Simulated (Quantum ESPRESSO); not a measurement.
# E(q) of FeO (Wuestite) from supercells

This program has no spiral boundary conditions, so spirals of FeO (Wuestite) are built in supercells. What do they cost, in energy and in time?

Main program and level: Quantum ESPRESSO 7.5; LDA with U = 4.5 eV on Fe d (ortho-atomic projectors); plane waves with GBRV 1.5 LDA potentials, no spin-orbit coupling, flat spiral in a supercell.

## 1. The starting structure

It takes space group Fm-3m (No. 225, cubic). Conventional cell: a = 4.300 Å, b = 4.300 Å, c = 4.300 Å, α = 90.00°, β = 90.00°, γ = 90.00°. Nearest to Fe lie 6 O at 2.15 Å. Nearest to O lie 6 Fe at 2.15 Å. Farther neighbours and most contacts between anions are not listed.

The cell comes from the Crystallography Open Database.

## 2. Parallel moments, one cell

The input, pw.in:

```
&CONTROL
  calculation = 'scf'
  prefix = 'pwscf'
  outdir = './tmp'
  pseudo_dir = './pseudo'
  disk_io = 'nowf'
/
&SYSTEM
  ibrav = 0
  nat = 2
  ntyp = 2
  ecutwfc = 34
  ecutrho = 238
  nbnd = 36
  occupations = 'smearing'
  smearing = 'fd'
  degauss = 0.00734986
  noncolin = .true.
  starting_magnetization(1) = 0.25
  angle1(1) = 90
  angle2(1) = 0
  starting_magnetization(2) = 0
/
&ELECTRONS
  conv_thr = 4d-09
  electron_maxstep = 150
  mixing_beta = 0.3
/
ATOMIC_SPECIES
Fe     55.8450 fe_lda_v1.5.uspp.F.UPF
O      15.9990 o_lda_v1.2.uspp.F.UPF
CELL_PARAMETERS bohr
   0.0000000000    4.0629111679    4.0629111679
   4.0629111679    0.0000000000    4.0629111679
   4.0629111679    4.0629111679    0.0000000000
ATOMIC_POSITIONS crystal
Fe      0.0000000000    0.0000000000    0.0000000000
O       0.5000000000    0.5000000000    0.5000000000
K_POINTS automatic
6 6 12 0 0 0
HUBBARD {ortho-atomic}
U Fe-3d 4.5000
```

Started as:

```console
$ OMP_NUM_THREADS=1 mpirun -n 4 pw.x -nk 4 -in pw.in > pw.out
```

Log:

```text
Program PWSCF v.7.5 starts

     Message from routine setup:
     using ibrav=0 with symmetry is DISCOURAGED, use correct ibrav instead

     K-points division:     npool     =       4
     Subspace diagonalization in iterative solution of the eigenvalue problem:

     G-vector sticks info
     --------------------
     sticks:   dense  smooth     PW     G-vecs:    dense   smooth      PW
     Sum         547     313    109                 8363     3647     725

     Using Slab Decomposition

     bravais-lattice index     =            0
     lattice parameter (alat)  =       5.7458  a.u.
     unit-cell volume          =     134.1350 (a.u.)^3
     number of atoms/cell      =            2
     number of atomic types    =            2
     number of electrons       =        22.00
     number of Kohn-Sham states=           36
     kinetic-energy cutoff     =      34.0000  Ry
     charge density cutoff     =     238.0000  Ry
     scf convergence threshold =      4.0E-09
     mixing beta               =       0.3000
     number of iterations used =            8  plain     mixing
     Exchange-correlation= SLA  PZ   NOGX NOGC
                           (   1   1   0   0   0   0   0)
     Noncollinear calculation without spin-orbit

     Hubbard projectors: ortho-atomic
     Hubbard parameters of DFT+U (Dudarev formulation) in eV:
     U(Fe-3d) =  4.5000

     Internal variables: lda_plus_u =T, lda_plus_u_kind = 0

     Internal variables: orbital_resolved =F, hub_pot_fix =F, apply_U = F

     celldm(1)=   5.745824  celldm(2)=   0.000000  celldm(3)=   0.000000
     celldm(4)=   0.000000  celldm(5)=   0.000000  celldm(6)=   0.000000

     crystal axes: (cart. coord. in units of alat)
               a(1) = (   0.000000   0.707107   0.707107 )
               a(2) = (   0.707107   0.000000   0.707107 )
               a(3) = (   0.707107   0.707107   0.000000 )

     reciprocal axes: (cart. coord. in units 2 pi/alat)
               b(1) = ( -0.707107  0.707107  0.707107 )
               b(2) = (  0.707107 -0.707107  0.707107 )
               b(3) = (  0.707107  0.707107 -0.707107 )

     PseudoPot. # 1 for Fe read from file:
     fe_lda_v1.5.uspp.F.UPF
     Pseudo is Ultrasoft + core correction, Zval = 16.0
     Generated by new atomic code, or converted to UPF format
     Using radial grid of  861 points,  6 beta functions with:
                l(1) =   0
                l(2) =   0
                l(3) =   1
                l(4) =   1
                l(5) =   2
                l(6) =   2
     Q(r) pseudized with  8 coefficients,  rinner =    1.000   1.000   1.000
                                                       1.000   1.000

     PseudoPot. # 2 for O  read from file:
     o_lda_v1.2.uspp.F.UPF
     Pseudo is Ultrasoft + core correction, Zval =  6.0
     Generated by new atomic code, or converted to UPF format
     Using radial grid of  737 points,  5 beta functions with:
                l(1) =   0
                l(2) =   0
                l(3) =   1
                l(4) =   1
                l(5) =   2
     Q(r) pseudized with  8 coefficients,  rinner =    0.900   0.900   0.900
                                                       0.900   0.900

     atomic species   valence    mass     pseudopotential
     Fe               16.00    55.84500     Fe( 1.00)
     O                 6.00    15.99900     O ( 1.00)

     16 Sym. Ops., with inversion, found

   Cartesian axes

     site n.     atom                  positions (alat units)
         1        Fe     tau(   1) = (   0.0000000   0.0000000   0.0000000  )
         2        O      tau(   2) = (   0.7071068   0.7071068   0.7071068  )

     number of k points=    93  Fermi-Dirac smearing, width (Ry)=  0.0073
                       cart. coord. in units 2pi/alat
        k(    1) = (   0.0000000   0.0000000   0.0000000), wk =   0.0023148
        k(    2) = (   0.0589256   0.0589256  -0.0589256), wk =   0.0046296
        k(    3) = (   0.1178511   0.1178511  -0.1178511), wk =   0.0185185
        k(    4) = (   0.1767767   0.1767767  -0.1767767), wk =   0.0046296
        k(    5) = (   0.2357023   0.2357023  -0.2357023), wk =   0.0185185
        [... 88 further k-points ...]

     Dense  grid:     8363 G-vectors     FFT dimensions: (  30,  30,  30)

     Smooth grid:     3647 G-vectors     FFT dimensions: (  24,  24,  24)

     Check: negative core charge=   -0.000030
     Generating pointlists ...
     new r_m :   0.2917 (alat units)  1.6760 (a.u.) for type    1
     new r_m :   0.2917 (alat units)  1.6760 (a.u.) for type    2

     Initial potential from superposition of free atoms

     starting charge      21.0000, renormalised to      22.0000

     STARTING HUBBARD OCCUPATIONS:

     ================= HUBBARD OCCUPATIONS ================
     ------------------------ ATOM    1 ------------------------
     Tr[ns(  1)] (up, down, total) =   2.50000  2.50000  5.00000
     [... lines left out ...]
     Atomic magnetic moment mx, my, mz =     5.000000    0.000000    0.000000

     Number of occupied Hubbard levels =    5.0000

 ==============================================================================
     atom number    1 relative position :    0.0000   0.0000   0.0000
     charge :    13.652137  (integrated on a sphere of radius 0.292)
     magnetization :          3.388924    0.000000    0.000000
     magnetization/charge:    0.248234    0.000000    0.000000
     polar coord.: r, theta, phi [deg] :     3.388924   90.000000    0.000000

 ==============================================================================

 ==============================================================================
     atom number    2 relative position :    0.7071   0.7071   0.7071
     charge :     5.638686  (integrated on a sphere of radius 0.292)
     magnetization :          0.080693    0.000000    0.000000
     magnetization/charge:    0.014311    0.000000    0.000000
     polar coord.: r, theta, phi [deg] :     0.080693   90.000000    0.000000

 ==============================================================================

     Atomic wfc used for Hubbard projectors are orthogonalized

     Starting wfcs are   34 randomized atomic wfcs +    2 random wfcs

     Self-consistent Calculation

     iteration #  1     ecut=    34.00 Ry     beta= 0.30
     Davidson diagonalization with overlap
     ethr =  1.00E-02,  avg # of iterations =  4.2

     ================= HUBBARD OCCUPATIONS ================
     ------------------------ ATOM    1 ------------------------
     Tr[ns(  1)] (up, down, total) =   2.77217  2.77217  5.54434
     [... lines left out ...]
     Atomic magnetic moment mx, my, mz =     4.187312   -0.000000   -0.000000

     Number of occupied Hubbard levels =    5.5443

     total energy              =    -282.18530187 Ry
     estimated scf accuracy    <       0.79235882 Ry

     total magnetization       =     4.32    -0.00    -0.00 Bohr mag/cell
     absolute magnetization    =     4.33 Bohr mag/cell

     iteration #  2     ecut=    34.00 Ry     beta= 0.30
     Davidson diagonalization with overlap
     ethr =  3.60E-03,  avg # of iterations =  2.0

     total energy              =    -282.38787106 Ry
     estimated scf accuracy    <       0.10469987 Ry

     total magnetization       =     4.00    -0.00    -0.00 Bohr mag/cell
     absolute magnetization    =     4.01 Bohr mag/cell

     iteration #  3     ecut=    34.00 Ry     beta= 0.30
     Davidson diagonalization with overlap
     ethr =  4.76E-04,  avg # of iterations =  1.6

     total energy              =    -282.40386228 Ry
     estimated scf accuracy    <       0.01494143 Ry

     total magnetization       =     4.01     0.00    -0.00 Bohr mag/cell
     absolute magnetization    =     4.02 Bohr mag/cell

     [... further iterations left out ...]

     iteration #  9     ecut=    34.00 Ry     beta= 0.30
     Davidson diagonalization with overlap
     ethr =  1.23E-09,  avg # of iterations =  2.0

     total energy              =    -282.40758295 Ry
     estimated scf accuracy    <       0.00000013 Ry

     total magnetization       =     4.01    -0.00     0.00 Bohr mag/cell
     absolute magnetization    =     4.03 Bohr mag/cell

     iteration # 10     ecut=    34.00 Ry     beta= 0.30
     Davidson diagonalization with overlap
     ethr =  6.03E-10,  avg # of iterations =  1.0

     total energy              =    -282.40758298 Ry
     estimated scf accuracy    <       0.00000007 Ry

     total magnetization       =     4.01     0.00     0.00 Bohr mag/cell
     absolute magnetization    =     4.03 Bohr mag/cell

     iteration # 11     ecut=    34.00 Ry     beta= 0.30
     Davidson diagonalization with overlap
     ethr =  3.03E-10,  avg # of iterations =  2.0

     total energy              =    -282.40758303 Ry
     estimated scf accuracy    <       0.00000005 Ry

     total magnetization       =     4.01     0.00     0.00 Bohr mag/cell
     absolute magnetization    =     4.03 Bohr mag/cell

     iteration # 12     ecut=    34.00 Ry     beta= 0.30
     Davidson diagonalization with overlap
     ethr =  2.05E-10,  avg # of iterations =  2.0

 ==============================================================================
     atom number    1 relative position :    0.0000   0.0000   0.0000
     charge :    13.505723  (integrated on a sphere of radius 0.292)
     magnetization :          3.559069   -0.000000    0.000000
     magnetization/charge:    0.263523   -0.000000    0.000000
     polar coord.: r, theta, phi [deg] :     3.559069   90.000000   -0.000000

 ==============================================================================

 ==============================================================================
     atom number    2 relative position :    0.7071   0.7071   0.7071
     charge :     5.822169  (integrated on a sphere of radius 0.292)
     magnetization :          0.243273   -0.000000    0.000000
     magnetization/charge:    0.041784   -0.000000    0.000000
     polar coord.: r, theta, phi [deg] :     0.243273   90.000000   -0.000000

 ==============================================================================

     End of self-consistent calculation

     ================= HUBBARD OCCUPATIONS ================
     ------------------------ ATOM    1 ------------------------
     Tr[ns(  1)] (up, down, total) =   3.07172  3.07172  6.14344
     [... lines left out ...]
     Atomic magnetic moment mx, my, mz =     3.760048   -0.000000    0.000000

     Number of occupied Hubbard levels =    6.1434
     [... lines left out ...]
     the Fermi energy is    14.7552 ev

!    total energy              =    -282.40758305 Ry
     estimated scf accuracy    <          3.1E-09 Ry
     smearing contrib. (-TS)   =      -0.00314457 Ry
     internal energy E=F+TS    =    -282.40443848 Ry

     The total energy is F=E-TS. E is the sum of the following terms:
     one-electron contribution =    -135.92545664 Ry
     hartree contribution      =      79.98925013 Ry
     xc contribution           =     -36.11098298 Ry
     ewald contribution        =    -190.50483457 Ry
     Hubbard energy            =       0.14758559 Ry

     total magnetization       =     4.01    -0.00     0.00 Bohr mag/cell
     absolute magnetization    =     4.03 Bohr mag/cell

     convergence has been achieved in  12 iterations

=------------------------------------------------------------------------------=
   JOB DONE.
=------------------------------------------------------------------------------=
```

Wall time 21 s (4 MPI ranks of Arm Neoverse V1, shared host); peak memory 0.31 GiB.

Spin moment in the atom's sphere by atom:

```
atom  x (μB)  y (μB)  z (μB)  size
 Fe1    3.56    0.00    0.00  3.56
  O2    0.24    0.00    0.00  0.24
```

Read from the output:

| Item | Value |
| --- | --- |
| smearing term TS | 0.04278 eV |
| magnetization | 4.008, 0, 0 μB |
| absolute magnetization | 4.031 μB |
| final state | ferromagnetic |

## 3. One turn in 2 cells along the input cell's c

Neighbouring cells are turned by 180° in the xy plane; the cell holds 4 atoms.

The input, pw.in:

```
&CONTROL
  calculation = 'scf'
  prefix = 'pwscf'
  outdir = './tmp'
  pseudo_dir = './pseudo'
  disk_io = 'nowf'
/
&SYSTEM
  ibrav = 0
  nat = 4
  ntyp = 4
  ecutwfc = 34
  ecutrho = 238
  nbnd = 62
  occupations = 'smearing'
  smearing = 'fd'
  degauss = 0.00734986
  noncolin = .true.
  starting_magnetization(1) = 0.25
  angle1(1) = 90
  angle2(1) = 0
  starting_magnetization(2) = 0.25
  angle1(2) = 90
  angle2(2) = 180
  starting_magnetization(3) = 0
  starting_magnetization(4) = 0
/
&ELECTRONS
  conv_thr = 8d-09
  electron_maxstep = 150
  mixing_beta = 0.3
/
ATOMIC_SPECIES
Fe1    55.8450 fe_lda_v1.5.uspp.F.UPF
Fe2    55.8450 fe_lda_v1.5.uspp.F.UPF
O1     15.9990 o_lda_v1.2.uspp.F.UPF
O2     15.9990 o_lda_v1.2.uspp.F.UPF
CELL_PARAMETERS bohr
   0.0000000000    4.0629111679    4.0629111679
   4.0629111679    0.0000000000    4.0629111679
   8.1258223359    8.1258223359    0.0000000000
ATOMIC_POSITIONS crystal
Fe1     0.0000000000    0.0000000000    0.0000000000
Fe2     0.0000000000    0.0000000000    0.5000000000
O1      0.5000000000    0.5000000000    0.2500000000
O2      0.5000000000    0.5000000000    0.7500000000
K_POINTS automatic
6 6 6 0 0 0
HUBBARD {ortho-atomic}
U Fe1-3d 4.5000
U Fe2-3d 4.5000
```

Log:

```text
     [... lines left out ...]
Program PWSCF v.7.5 starts
     [... lines left out ...]
     number of atoms/cell      =            4
     [... lines left out ...]
     number of electrons       =        44.00
     number of Kohn-Sham states=           62
     kinetic-energy cutoff     =      34.0000  Ry
     charge density cutoff     =     238.0000  Ry
     scf convergence threshold =      8.0E-09
     [... lines left out ...]
     Noncollinear calculation without spin-orbit
     [... lines left out ...]
      2 Sym. Ops. (no inversion) found
     [... lines left out ...]
     number of k points=   114  Fermi-Dirac smearing, width (Ry)=  0.0073
     [... lines left out ...]
     iteration # 44     ecut=    34.00 Ry     beta= 0.30
     [... lines left out ...]
     atom number    1 relative position :    0.0000   0.0000   0.0000
     [... lines left out ...]
     magnetization :          3.466656   -0.000023    0.000023
     [... lines left out ...]
     atom number    2 relative position :    0.7071   0.7071   0.0000
     [... lines left out ...]
     magnetization :         -3.466685   -0.000003    0.000003
     [... lines left out ...]
     atom number    3 relative position :    0.7071   0.7071   0.7071
     [... lines left out ...]
     magnetization :         -0.000001   -0.000001    0.000001
     [... lines left out ...]
     atom number    4 relative position :    1.4142   1.4142   0.7071
     [... lines left out ...]
     magnetization :         -0.000001   -0.000001    0.000001
     [... lines left out ...]
     Tr[ns(  1)] (up, down, total) =   3.08381  3.08379  6.16760
     [... lines left out ...]
     Tr[ns(  2)] (up, down, total) =   3.08378  3.08378  6.16756
     [... lines left out ...]
     the Fermi energy is    14.3459 ev
!    total energy              =    -564.81655291 Ry
     estimated scf accuracy    <          5.3E-09 Ry
     smearing contrib. (-TS)   =      -0.00795668 Ry
     [... lines left out ...]
     total magnetization       =    -0.00    -0.00     0.00 Bohr mag/cell
     absolute magnetization    =     7.48 Bohr mag/cell
     convergence has been achieved in  44 iterations
```

The job ended after 4.9 min (4 MPI ranks; peak memory 0.6 GiB; 20 min of CPU time).

Spin moment in the atom's sphere by atom:

| atom | x (μB) | y (μB) | z (μB) | size |
| --- | --- | --- | --- | --- |
| Fe1 | 3.47 | 0.00 | 0.00 | 3.47 |
| Fe2 | -3.47 | 0.00 | 0.00 | 3.47 |
| O3 | 0.00 | 0.00 | 0.00 | 0.00 |
| O4 | 0.00 | 0.00 | 0.00 | 0.00 |

This step gave:

```yaml
smearing_term_ts: 0.1083 eV
magnetization: 0, 0, 0 μB
absolute_magnetization: 7.484 μB
final_state: antiferromagnetic
```

(Continued in part 2 of 2.)

[Logs and program files are shortened in this print: banners, set-up blocks, solver, clock and traceback lines can be left out without a mark of their own.]

[Logs are printed without paths, hosts, clocks, repeated set-up lines and the standing remarks that a program may print on its own settings, such as how far it seeks lower states.]

[Hosts, paths, dates, database ids (printed as entryN), source tags and the programs' standing remarks are cut or masked in the printed files.]

[Where a cell is said to come from a database of computed structures, the database is the Materials Project.]
